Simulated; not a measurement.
# La on Al(100): change of the work function, part 3 of 5

How does La on the hollow site change the work function of Al(100) as the layer fills?

Plane-wave DFT, PBE, built-in PAW (the session's first sound run).

So far, work function, upper face (eV): step 2 (the clean slab) 4.32; step 3 (37 atoms, coverage 0.111 ML, cell 3x3) 2.39.

## (4) The covered slab, k-mesh 5×5×1, coverage 0.25 ML

System of this step: La/Al(100). The cell holds 17 atoms: 16 Al and 1 La. Cell: a = 5.728 Å, b = 5.728 Å, c = 26.992 Å, α = 90.0°, β = 90.0°, γ = 90.0°. Vacuum lies along c.

Another coverage, to see how the dipoles act on each other as their distance changes.

The input, input.yaml:

```yaml
crystal:
  lattice:
    - [5.7275649276, 0.0, 0.0]
    - [0.0, 5.7275649276, 0.0]
    - [0.0, 0.0, 26.9917719218]
  atoms:
    - { symbol: Al, position: [0.25, 0.25, 0.3334349455] }
    - { symbol: Al, position: [0.0, 0.0, 0.4084578082] }
    - { symbol: Al, position: [0.25, 0.25, 0.4864399865] }
    - { symbol: Al, position: [0.0, 0.0, 0.563356959] }
    - { symbol: Al, position: [0.25, 0.75, 0.3334349455] }
    - { symbol: Al, position: [0.0, 0.5, 0.4084578082] }
    - { symbol: Al, position: [0.25, 0.75, 0.4864399865] }
    - { symbol: Al, position: [0.0, 0.5, 0.563356959] }
    - { symbol: Al, position: [0.75, 0.25, 0.3334349455] }
    - { symbol: Al, position: [0.5, 0.0, 0.4084578082] }
    - { symbol: Al, position: [0.75, 0.25, 0.4864399865] }
    - { symbol: Al, position: [0.5, 0.0, 0.563356959] }
    - { symbol: Al, position: [0.75, 0.75, 0.3334349455] }
    - { symbol: Al, position: [0.5, 0.5, 0.4084578082] }
    - { symbol: Al, position: [0.75, 0.75, 0.4864399865] }
    - { symbol: Al, position: [0.5, 0.5, 0.563356959] }
    - { symbol: La, position: [0.25, 0.25, 0.6665650545] }
kpoints:
  mp_grid: { grid: [5, 5, 1] }
hamiltonian:
  xc: pbe
scf:
  occupations: { method: fermi_dirac, width: 0.1 }
  convergence: { dr2_threshold: 1.0e-08 }
efield:
  axis: 3
  dipole_correction: true
  ramp_position: 0.97
  ramp_width: 0.06
relax:
  f_tol: 0.02
  max_steps: 60
  constraints: [{ sites: [0, 1, 4, 5, 8, 9, 12, 13] }]
output:
  bader: true
  dos: { projected: true, e_range: [-8, 4] }
  write_potential: true
  write_density: true
  volumetric_format: npy
  elf: true
```

Run with:

```
$ dft run input.yaml --threads 4 --pin off --max-ram 6144MiB --backend cpu --events-out ev --progress --plain --runs-dir out
```

Numbers of over 12 decimals in the logs are rounded to 6 here.

Output:

```text
La: projections on atomic orbitals take those of the free atom [Kr 4d10] 4f0 5s2 5p6 5d1 6s2, of charge +0.00 (hamiltonian.pseudopotentials.projection_atoms); the dataset's partial waves leave at most 1.9e-5 of an orbital's norm unspanned inside its sphere
[...]
Crystal: 17 atoms, lattice volume = 885.465 Å³
Basis set: ecut = 420 eV, 17399 PW (Γ), exchange–correlation on 80×80×384 points (8 copies of the dense FFT grid, shifted against one another)
Bands: 47, of which v1, the nominal top of the filled ones, is band 30 counted from 1 (29 counted from 0)
Symmetry: 8 space group operations
[...]
k-points: 6 of 25
[...]
SCF iter   1: F=—  HF=-14846.017063 eV  |F-HF|=—  |Δ(HF+E_count)|=         —  Δρ=1.02e-2  dr2=1.44e1  ethr=1.77e-3  p=0.412 e·Å  D=8.43e-2 V/Å  ΔV_dip=-2.27 eV  dr2_dipole=6.55e0  V_vac-E_F(+/−)=2.00/4.28 eV  ⟨swp⟩=12.8  Hψ=1875  notcnv=0
[...]
SCF iter  12: F=-14845.737041 eV  HF=-14845.737041 eV  |F-HF|=3.01e-9  |Δ(HF+E_count)|=   6.52e-9  Δρ=5.89e-7  dr2=5.02e-9  ethr=1.69e-11  p=0.298 e·Å  D=6.09e-2 V/Å  ΔV_dip=-1.64 eV  dr2_dipole=6.17e-10  V_vac-E_F(+/−)=2.65/4.29 eV  ⟨swp⟩=11.2  Hψ=2065  notcnv=0
SCF 1 converged in 12 iterations: F = -14845.737041 eV  dr2 = 5.02e-9
[...]
relax step   1: F+E_penalty+E_count = -14845.73704148 eV  Δ(F+E_penalty+E_count) = +0.000e0 eV  max|allowed force component| = 1.806e0 eV/Å  Δτ_max = 0.0000 Å  (12 SCF iters, accepted)
[...]
SCF iter   1: F=—  HF=-14846.129678 eV  |F-HF|=—  |Δ(HF+E_count)|=         —  Δρ=2.55e-3  dr2=4.57e-1  ethr=6.48e-4  p=0.298 e·Å  D=6.09e-2 V/Å  ΔV_dip=-1.64 eV  dr2_dipole=6.53e-2  V_vac-E_F(+/−)=2.67/4.31 eV  ⟨swp⟩=1.5  Hψ=1033  notcnv=0
[...]
eigensolver tolerance schedule calibrated: the retry pair's looser diagonalisation under-reported the residual by θ = 0.16 (0.24/decade); ethr = c·dr2/N_el runs at the constant in force after the calibration composes with the one it found (an armed cap, an earlier calibration), c = 1.7e-2
[...]
SCF iter   2: F=—  HF=-14846.093807 eV  |F-HF|=—  |Δ(HF+E_count)|=   3.59e-2  Δρ=1.30e-3  dr2=9.32e-2  ethr=1.34e-4  p=0.315 e·Å  D=6.44e-2 V/Å  ΔV_dip=-1.74 eV  dr2_dipole=2.39e-2  V_vac-E_F(+/−)=2.54/4.27 eV  ⟨swp⟩=2.8  Hψ=551  notcnv=0
[...]
SCF iter  10: F=-14846.090622 eV  HF=-14846.090622 eV  |F-HF|=1.44e-9  |Δ(HF+E_count)|=   3.06e-8  Δρ=2.81e-7  dr2=2.06e-9  ethr=2.93e-12  p=0.315 e·Å  D=6.43e-2 V/Å  ΔV_dip=-1.74 eV  dr2_dipole=1.82e-11  V_vac-E_F(+/−)=2.55/4.28 eV  ⟨swp⟩=9.7  Hψ=2389  notcnv=0
SCF 2 converged in 10 iterations: F = -14846.090622 eV  dr2 = 2.06e-9
relax step   2: F+E_penalty+E_count = -14846.09062191 eV  Δ(F+E_penalty+E_count) = -3.536e-1 eV  max|allowed force component| = 1.273e0 eV/Å  Δτ_max = 0.1949 Å  (10 SCF iters, accepted)
[...]
SCF iter  10: F=-14846.264159 eV  HF=-14846.264159 eV  |F-HF|=4.15e-10  |Δ(HF+E_count)|=   1.81e-8  Δρ=2.99e-7  dr2=3.59e-9  ethr=1.69e-11  p=0.342 e·Å  D=7.00e-2 V/Å  ΔV_dip=-1.89 eV  dr2_dipole=1.02e-9  V_vac-E_F(+/−)=2.38/4.27 eV  ⟨swp⟩=11.5  Hψ=2164  notcnv=0
SCF 3 converged in 10 iterations: F = -14846.264159 eV  dr2 = 3.59e-9
[...]
relax step   3: F+E_penalty+E_count = -14846.26415929 eV  Δ(F+E_penalty+E_count) = -1.735e-1 eV  max|allowed force component| = 2.445e-1 eV/Å  Δτ_max = 0.1949 Å  (10 SCF iters, accepted)
[...]
relax step   4: F+E_penalty+E_count = -14846.27844867 eV  Δ(F+E_penalty+E_count) = -1.429e-2 eV  max|allowed force component| = 9.733e-2 eV/Å  Δτ_max = 0.1398 Å  (10 SCF iters, accepted)
SCF iter   1: F=—  HF=-14846.284447 eV  |F-HF|=—  |Δ(HF+E_count)|=         —  Δρ=6.55e-4  dr2=3.97e-2  ethr=8.59e-4  p=0.358 e·Å  D=7.32e-2 V/Å  ΔV_dip=-1.98 eV  dr2_dipole=1.24e-2  V_vac-E_F(+/−)=2.30/4.28 eV  ⟨swp⟩=4.0  Hψ=655  notcnv=0
[...]
SCF iter   9: F=-14846.282496 eV  HF=-14846.282496 eV  |F-HF|=3.53e-10  |Δ(HF+E_count)|=   1.36e-8  Δρ=2.14e-7  dr2=3.19e-9  ethr=1.69e-11  p=0.354 e·Å  D=7.24e-2 V/Å  ΔV_dip=-1.95 eV  dr2_dipole=5.61e-10  V_vac-E_F(+/−)=2.32/4.27 eV  ⟨swp⟩=11.5  Hψ=2052  notcnv=0
SCF 5 converged in 9 iterations: F = -14846.282496 eV  dr2 = 3.19e-9
relax step   5: F+E_penalty+E_count = -14846.28249551 eV  Δ(F+E_penalty+E_count) = -4.047e-3 eV  max|allowed force component| = 1.653e-2 eV/Å  Δτ_max = 0.0342 Å  (9 SCF iters, accepted)
[...]
SCF converged after 9 iterations
Free energy (F): -14846.282496 eV
[...]
Internal energy: -14845.996546 eV  (E = F + TS)
E sigma→0 (E₀):  -14846.139521 eV
Entropy (-TS):   -0.285949 eV (-16.821 meV/atom)
Fermi energy:    0.752949 eV
Dipole field:    D = 0.072408 V/Å  (p = 0.354321 e·Å, saw-weighted, corrected)
Work function:   Φ+ = 2.3188 eV   Φ− = 4.2733 eV
[...]
--- Forces (eV/Å), atoms counted from 1 ---
  atom   1  Al    -0.00000000     0.00000000    -0.09151502
  atom   2  Al    -0.02522455    -0.02522455     0.11009144
  atom   3  Al     0.00000000     0.00000000    -0.00635953
  atom   4  Al     0.00765088     0.00765088     0.00489792
  atom   5  Al     0.00000000     0.00000000    -0.11294498
  atom   6  Al    -0.02522455     0.02522455     0.11009144
  atom   7  Al     0.00000000     0.00000000    -0.00502238
  atom   8  Al     0.00765088    -0.00765088     0.00489792
  atom   9  Al     0.00000000     0.00000000    -0.11294498
  atom  10  Al     0.02522455    -0.02522455     0.11009144
  atom  11  Al    -0.00000000     0.00000000    -0.00502238
  atom  12  Al    -0.00765088     0.00765088     0.00489792
  atom  13  Al     0.00000000     0.00000000    -0.13925394
  atom  14  Al     0.02522455     0.02522455     0.11009144
  atom  15  Al     0.00000000     0.00000000     0.01653494
  atom  16  Al    -0.00765088    -0.00765088     0.00489792
  atom  17  La    -0.00000000     0.00000000    -0.00339088
  max |Σ_I F_I| component: 3.83e-5 eV/Å
--- Band table (eV; the first three rows and the last of 6) ---
  k-point 0: bands = [... 26 lower, -0.2887, 0.1673, 0.1673, 0.2572, 0.3936, 0.5455, 0.6739, 0.9376, ... 13 higher]
  k-point 1: bands = [... 26 lower, 0.1360, 0.3607, 0.4200, 0.4743, 0.6982, 0.9928, 1.0439, 1.0495, ... 13 higher]
  k-point 2: bands = [... 26 lower, -0.2505, 0.0849, 0.5995, 0.8779, 1.0930, 1.1198, 1.2086, 1.3770, ... 13 higher]
  k-point 5: bands = [... 26 lower, 0.5810, 0.6548, 0.7890, 0.9614, 1.2002, 1.3636, 1.5623, 1.5871, ... 13 higher]
--- Relaxed structure (5 steps of the walk, 5 accepted, 0 SCFs on fresh bases) ---
  F+E_penalty+E_count = -14846.28249551 eV   max|allowed force component| = 1.653e-2 eV/Å
  atoms:
    - { symbol: Al, position: [0.25, 0.25, 0.3334349455] }
    - { symbol: Al, position: [0.0, 0.0, 0.4084578082] }
    - { symbol: Al, position: [0.25, 0.25, 0.487641] }
    - { symbol: Al, position: [-0.00236678, -0.00236678, 0.563653] }
    - { symbol: Al, position: [0.25, 0.75, 0.3334349455] }
    - { symbol: Al, position: [0.0, 0.5, 0.4084578082] }
    - { symbol: Al, position: [0.25, 0.75, 0.486560] }
    - { symbol: Al, position: [-0.00236678, 0.502367, 0.563653] }
    - { symbol: Al, position: [0.75, 0.25, 0.3334349455] }
    - { symbol: Al, position: [0.5, 0.0, 0.4084578082] }
    - { symbol: Al, position: [0.75, 0.25, 0.486560] }
    - { symbol: Al, position: [0.502367, -0.00236678, 0.563653] }
    - { symbol: Al, position: [0.75, 0.75, 0.3334349455] }
    - { symbol: Al, position: [0.5, 0.5, 0.4084578082] }
    - { symbol: Al, position: [0.75, 0.75, 0.488126] }
    - { symbol: Al, position: [0.502367, 0.502367, 0.563653] }
    - { symbol: La, position: [0.25, 0.25, 0.648210] }
--- Bader charges: 17 sites ---
  site symbol  charge [e]  shift [e]
     0     Al      0.0234     0.0000
     1     Al     -0.0072     0.0000
     2     Al     -0.0508     0.0000
     3     Al     -0.1578     0.0000
     4     Al      0.0141     0.0000
     5     Al     -0.0071     0.0000
     6     Al     -0.0671     0.0000
     7     Al     -0.1579     0.0000
     8     Al      0.0141     0.0000
     9     Al     -0.0071     0.0000
    10     Al     -0.0671     0.0000
    11     Al     -0.1579     0.0000
    12     Al      0.0069     0.0000
    13     Al     -0.0072     0.0000
    14     Al      0.0327     0.0000
    15     Al     -0.1579     0.0000
    16     La      0.7538     0.0000
  estimated error of the sums over rays = 6.0e-4 e
```

The job ended after 3.1 min (4 threads of Arm Neoverse N1, shared host; peak memory 1.3 GiB).

Relaxation path:

```
step  energy less that of the first step (eV)  largest force component (eV/Å)
   1                                   0.0000                          1.8057
   2                                  -0.3536                          1.2731
   3                                  -0.5271                          0.2445
   4                                  -0.5414                          0.0973
   5                                  -0.5455                          0.0165
```

Forces are held to the 8 operations that the run works with; a distortion that breaks them can't arise in this run.

The atoms that moved most (Å):

```csv
atom,dx,dy,dz,length
La17,0.000,0.000,-0.495,0.495
Al15,0.000,0.000,0.046,0.046
Al3,0.000,0.000,0.032,0.032
Al4,-0.014,-0.014,0.008,0.021
Al12,0.014,-0.014,0.008,0.021
Al8,-0.014,0.014,0.008,0.021
Al16,0.014,0.014,0.008,0.021
```

The relaxed structure:

```
Al La
1.0
     5.72756    0.00000    0.00000
     0.00000    5.72756    0.00000
     0.00000    0.00000   26.99177
Al La
16 1
Direct
  0.25000 0.25000 0.33343
  0.00000 0.00000 0.40846
  0.25000 0.25000 0.48764
  0.99763 0.99763 0.56365
  0.25000 0.75000 0.33343
  0.00000 0.50000 0.40846
  0.25000 0.75000 0.48656
  0.99763 0.50237 0.56365
  0.75000 0.25000 0.33343
  0.50000 0.00000 0.40846
  0.75000 0.25000 0.48656
  0.50237 0.99763 0.56365
  0.75000 0.75000 0.33343
  0.50000 0.50000 0.40846
  0.75000 0.75000 0.48813
  0.50237 0.50237 0.56365
  0.25000 0.25000 0.64821
```

This step gave:

- energy at zero smearing: -14846.1395 eV
- work function, upper face: 2.319 eV
- work function, lower face: 4.273 eV
- dipole along the normal: 0.3543 e·Å
- step between the vacuum levels: -1.954 eV

The density of states has structure finer than the step of the table below, so its rows give means over 0.25 eV, whole bins alone (the curve runs from -8 to 1.41 eV). Peaks (eV: height): -0.420: 16.3, 0.210: 37.3, 0.450: 42.1, 0.810: 39.9, 0.870: 53.5, 0.930: 91.7, 1.290: 21.2.

The density of states by energy, zero at the Fermi level; means over each step:

```csv
energy (eV),density of states (states/eV a cell)
-7.75,2.00
-7.50,5.89
-7.25,3.16
-7.00,2.62
-6.75,3.56
-6.50,4.34
-6.25,3.76
-6.00,6.70
-5.75,4.28
-5.50,4.03
-5.25,1.98
-5.00,2.32
-4.75,6.29
-4.50,5.25
-4.25,5.57
-4.00,7.09
-3.75,6.66
-3.50,5.06
-3.25,5.07
-3.00,5.53
-2.75,8.24
-2.50,3.99
-2.25,8.25
-2.00,7.55
-1.75,9.14
-1.50,8.63
-1.25,5.48
-1.00,6.78
-0.75,8.43
-0.50,10.9
-0.25,7.97
0.00,5.43
0.25,13.2
0.50,16.4
0.75,20.9
1.00,45.5
1.25,13.5
```

Projected DOS per atom over height of the atomic layer and energy from the Fermi level. Layers: Al4 Al4 Al4 Al4 La from below.

Values in states/eV, 22 rows by 5 columns, each cell a mean:
```
 0.5  0.4  0.3  0.4 14.3
 0.4  0.4  0.5  0.4 24.0
 0.6  0.5  0.5  0.5  3.8
 0.4  0.2  0.3  0.4  1.8
 0.6  0.4  0.4  0.6  1.6
 0.5  0.3  0.3  0.4  0.9
 0.5  0.4  0.4  0.4  0.6
 0.5  0.5  0.5  0.5  0.6
 0.5  0.4  0.4  0.5  0.4
 0.4  0.3  0.3  0.4  0.3
 0.4  0.3  0.3  0.4  0.2
 0.3  0.4  0.4  0.3  0.1
 0.4  0.4  0.4  0.4  0.2
 0.3  0.3  0.3  0.3  0.2
 0.4  0.4  0.4  0.4  0.1
 0.1  0.2  0.2  0.1  0.0
 0.2  0.3  0.3  0.2  0.1
 0.3  0.4  0.4  0.3  0.1
 0.2  0.3  0.3  0.2  0.1
 0.2  0.3  0.2  0.2  0.0
 0.2  0.3  0.3  0.2  0.0
 0.1  0.2  0.2  0.1  0.0
```
Columns: height of the atomic layer (Å) from 9 to 17.5 (not evenly spaced); rows upwards: energy from the Fermi level (eV) from -7.96 to 1.34.

ELF in the ca plane at fractional y = 0.250, with atoms of Al and La within 0.2 Å of it. It is the smooth field of the valence electrons, not physical close to the nuclei.

Values, 8 rows by 16 columns, each cell a mean:
```
0.73 0.61 0.55 0.52 0.58 0.60 0.51 0.55 0.30 0.05 0.06 0.10 0.09 0.04 0.01 0.00
0.37 0.29 0.34 0.38 0.29 0.26 0.39 0.23 0.18 0.10 0.10 0.11 0.08 0.03 0.01 0.00
0.44 0.37 0.39 0.41 0.36 0.33 0.41 0.30 0.22 0.09 0.09 0.11 0.08 0.03 0.01 0.00
0.76 0.63 0.59 0.55 0.60 0.64 0.53 0.62 0.29 0.09 0.08 0.10 0.09 0.04 0.01 0.00
0.74 0.61 0.55 0.51 0.59 0.60 0.52 0.55 0.36 0.67 0.37 0.09 0.10 0.06 0.02 0.00
0.38 0.29 0.35 0.36 0.29 0.23 0.38 0.23 0.55 0.40 0.62 0.09 0.10 0.06 0.02 0.00
0.45 0.36 0.39 0.39 0.37 0.31 0.42 0.30 0.53 0.58 0.59 0.09 0.10 0.06 0.02 0.00
0.76 0.63 0.59 0.54 0.60 0.63 0.54 0.62 0.31 0.50 0.26 0.09 0.10 0.05 0.02 0.00
```
Columns run along c (16.0 Å, from fractional 0.31 to 0.90 of the cell), rows up along a (5.7 Å). Atoms in or near the plane, at fractional coordinates: Al at (0.33, 0.25), Al at (0.49, 0.25), Al at (0.33, 0.75), Al at (0.49, 0.75), La at (0.65, 0.25).

Electrostatic potential energy in the ca plane at fractional y = 0.250, with atoms of Al and La within 0.2 Å of it. With pseudopotentials it is smooth inside the atoms' cores, unlike the true potential.

Values in eV, 8 rows by 16 columns, each cell a mean:
```
 -6  -4   1   1  -5  -5   1   2   3   1   2   3   3   4   4   4
-13 -12   1   1 -12 -12   1   4   4   4   3   3   4   4   4   4
-13 -12   1   1 -12 -13   1   3   4   3   3   3   4   4   4   4
 -3  -1   0   1  -2  -2   1   1   2   0   1   3   3   4   4   4
 -6  -4   1   1  -4  -6   1   1  -6 -17  -5   2   3   4   4   4
-13 -12   1   1 -12 -12   1   2 -17 -22 -14   1   3   4   4   4
-13 -12   1   1 -12 -13   1   2 -15 -24 -12   1   3   4   4   4
 -3  -1   0   1  -2  -2   1   1  -3 -11  -3   2   3   4   4   4
```
Columns run along c (16.0 Å, from fractional 0.31 to 0.90 of the cell; values clipped at the 3rd and 97th percentile), rows up along a (5.7 Å). Atoms in or near the plane, at fractional coordinates: Al at (0.33, 0.25), Al at (0.49, 0.25), Al at (0.33, 0.75), Al at (0.49, 0.75), La at (0.65, 0.25).

Valence density in the ca plane at fractional y = 0.250, with atoms of Al and La within 0.2 Å of it. It is the smooth field of the valence electrons, not physical close to the nuclei.

Ten steps, logarithmic in the rise over the least value, from '0' (0.0 e/Å³) to '9' (1.6 e/Å³), each cell a mean:
```
45555555555555555555554333221100000000000000
55555555555555555554443322111000000000000000
54445554445544455544433221110000000000000000
44345544445543345544333221110000000000000000
54445554445544455544433221110000000000000000
55555555555555555554443322111000000000000000
45555555555555555555554433221100000000000000
45555555555555555555555555543210000000000000
55555555555555555555555678875321000000000000
55455554445554455555556899997521000000000000
54345544445543345544446999998531000000000000
54345544445543345544446999998531000000000000
55455554445554455555556899997521000000000000
55555555555555555555555678875321000000000000
45555555555555555555555455543210000000000000
```
Columns run along c (16.0 Å, from fractional 0.31 to 0.90 of the cell), rows up along a (5.7 Å). Atoms in or near the plane, at fractional coordinates: Al at (0.33, 0.25), Al at (0.49, 0.25), Al at (0.33, 0.75), Al at (0.49, 0.75), La at (0.65, 0.25).

The relaxation took 5 steps and lowered the energy by 0.55 eV; the largest force on the free atoms ends at 0.017 eV/Å.

By hand: a sheet of dipoles makes a step −p/(ε₀A) in the electron's potential. With e/ε₀ = 180.95 V·Å, p = 0.3543 e·Å and A = 32.80 Å², that is −180.95 × (0.3543) / 32.80 = -1.954 eV, and the two vacuum levels of the run differ by -1.954 eV.

The covered face has 2.32 eV, -2.00 eV against the clean one; the bare back face has moved by -0.06 eV, a measure of how thin the slab is.

## (5) Adsorbate added, k-mesh 5×5×1, coverage 0.5 ML

System of this step: La/Al(100). The cell holds 18 atoms: 16 Al and 2 La. Cell: a = 5.728 Å, b = 5.728 Å, c = 26.992 Å, α = 90.0°, β = 90.0°, γ = 90.0°. Vacuum lies along c.

Another coverage, to see how the dipoles act on each other as their distance changes.

Changes to input.yaml since step 4:

```diff
@@ -23,2 +23,3 @@
     - { symbol: La, position: [0.25, 0.25, 0.6665650545] }
+    - { symbol: La, position: [0.75, 0.75, 0.6665650545] }
 kpoints:
@@ -45,2 +46 @@
   volumetric_format: npy
-  elf: true
```

Output:

```text
[...]
Crystal: 18 atoms, lattice volume = 885.465 Å³
Basis set: ecut = 420 eV, 17399 PW (Γ), exchange–correlation on 80×80×384 points (8 copies of the dense FFT grid, shifted against one another)
Bands: 53, of which v1, the nominal top of the filled ones, is band 35 counted from 1 (34 counted from 0)
Symmetry: 16 space group operations
[...]
2     Al      0.0030     0.0000
     3     Al     -0.2173     0.0000
     4     Al     -0.0022     0.0000
     5     Al     -0.0078     0.0000
     6     Al     -0.0910     0.0000
     7     Al     -0.2173     0.0000
[...]
14     Al      0.0030     0.0000
    15     Al     -0.2173     0.0000
    16     La      0.5211     0.0000
    17     La      0.5211     0.0000
  estimated error of the sums over rays = 6.4e-4 e
[key lines of the parts left out:]
SCF converged after 9 iterations
Free energy (F): -21097.330511 eV
Fermi energy:    1.153606 eV
Dipole field:    D = 0.052082 V/Å  (p = 0.254856 e·Å, saw-weighted, corrected)
Work function:   Φ+ = 2.9073 eV   Φ− = 4.3131 eV
```

It took 2.9 min on 4 threads; peak memory 1.4 GiB; 7.9 min of CPU time.

The steps of the relaxation:

```csv
step,energy less that of the first step (eV),largest force component (eV/Å)
1,0.0000,1.0427
2,-0.3601,0.4200
3,-0.3953,0.2393
4,-0.4095,0.0162
```

The run keeps the 16 symmetry operations that it works with, so distortions that break them were not tested.

The atoms that moved most (Å):

```
atom     dx     dy      dz  length
La18  0.000  0.000  -0.320   0.320
La17  0.000  0.000  -0.320   0.320
 Al3  0.000  0.000   0.040   0.040
Al15  0.000  0.000   0.040   0.040
Al11  0.000  0.000   0.023   0.023
 Al7  0.000  0.000   0.023   0.023
Al12  0.000  0.000   0.015   0.015
Al16  0.000  0.000   0.015   0.015
```

The relaxation took 4 steps and lowered the energy by 0.41 eV; the largest force on the free atoms ends at 0.016 eV/Å.

The covered face has 2.91 eV, -1.41 eV against the clean one; the bare back face has moved by -0.02 eV, a measure of how thin the slab is.

## (6) Work function against coverage

This step: plane-wave DFT, PBE, built-in PAW; work function against coverage.

The runs are now put side by side.

Numbers from this step:

* work function of the clean face: 4.315 eV
* largest change of the work function: -1.997 eV

The work function of the covered face by coverage:

| coverage (adsorbates/nm²) | work function of the covered face (eV) |
| --- | --- |
| 0.00 | 4.32 |
| 1.35 | 2.39 |
| 3.05 | 2.32 |
| 6.10 | 2.91 |

The dipole per adsorbate comes from the change of the cell's dipole. Coverage, by row:

```
coverage (1/nm²)  coverage (ML)  work function (eV)  change (eV)  dipole per adsorbate, positive end outwards (debye)  mean height of the added atoms over the highest substrate atom (Å)
           1.355         0.1111               2.392       -1.923                                                3.743                                                               2.186
           3.048           0.25               2.319       -1.997                                                1.688                                                               2.282
           6.097            0.5               2.907       -1.408                                                0.605                                                               2.451
```

(Part 3 of 5 ends here.)

[Logs are printed without paths, hosts, clocks, repeated set-up lines and the standing remarks that a program may print on its own settings, such as how far it seeks lower states.]

[Hosts, paths, dates, database ids (printed as entryN), source tags and the programs' standing remarks are cut or masked in the printed files.]

[Maps of the electrostatic potential energy from the program leave out the sawtooth potential of an applied field or a dipole correction, so their vacuum need not be flat; planar profiles and work functions include it.]

[The density of states shown here was stored with 400 of the rows of the run's finer table, so its peaks can read low, often by over a quarter, or be missed, and its means over a window can be off by a tenth or more.]
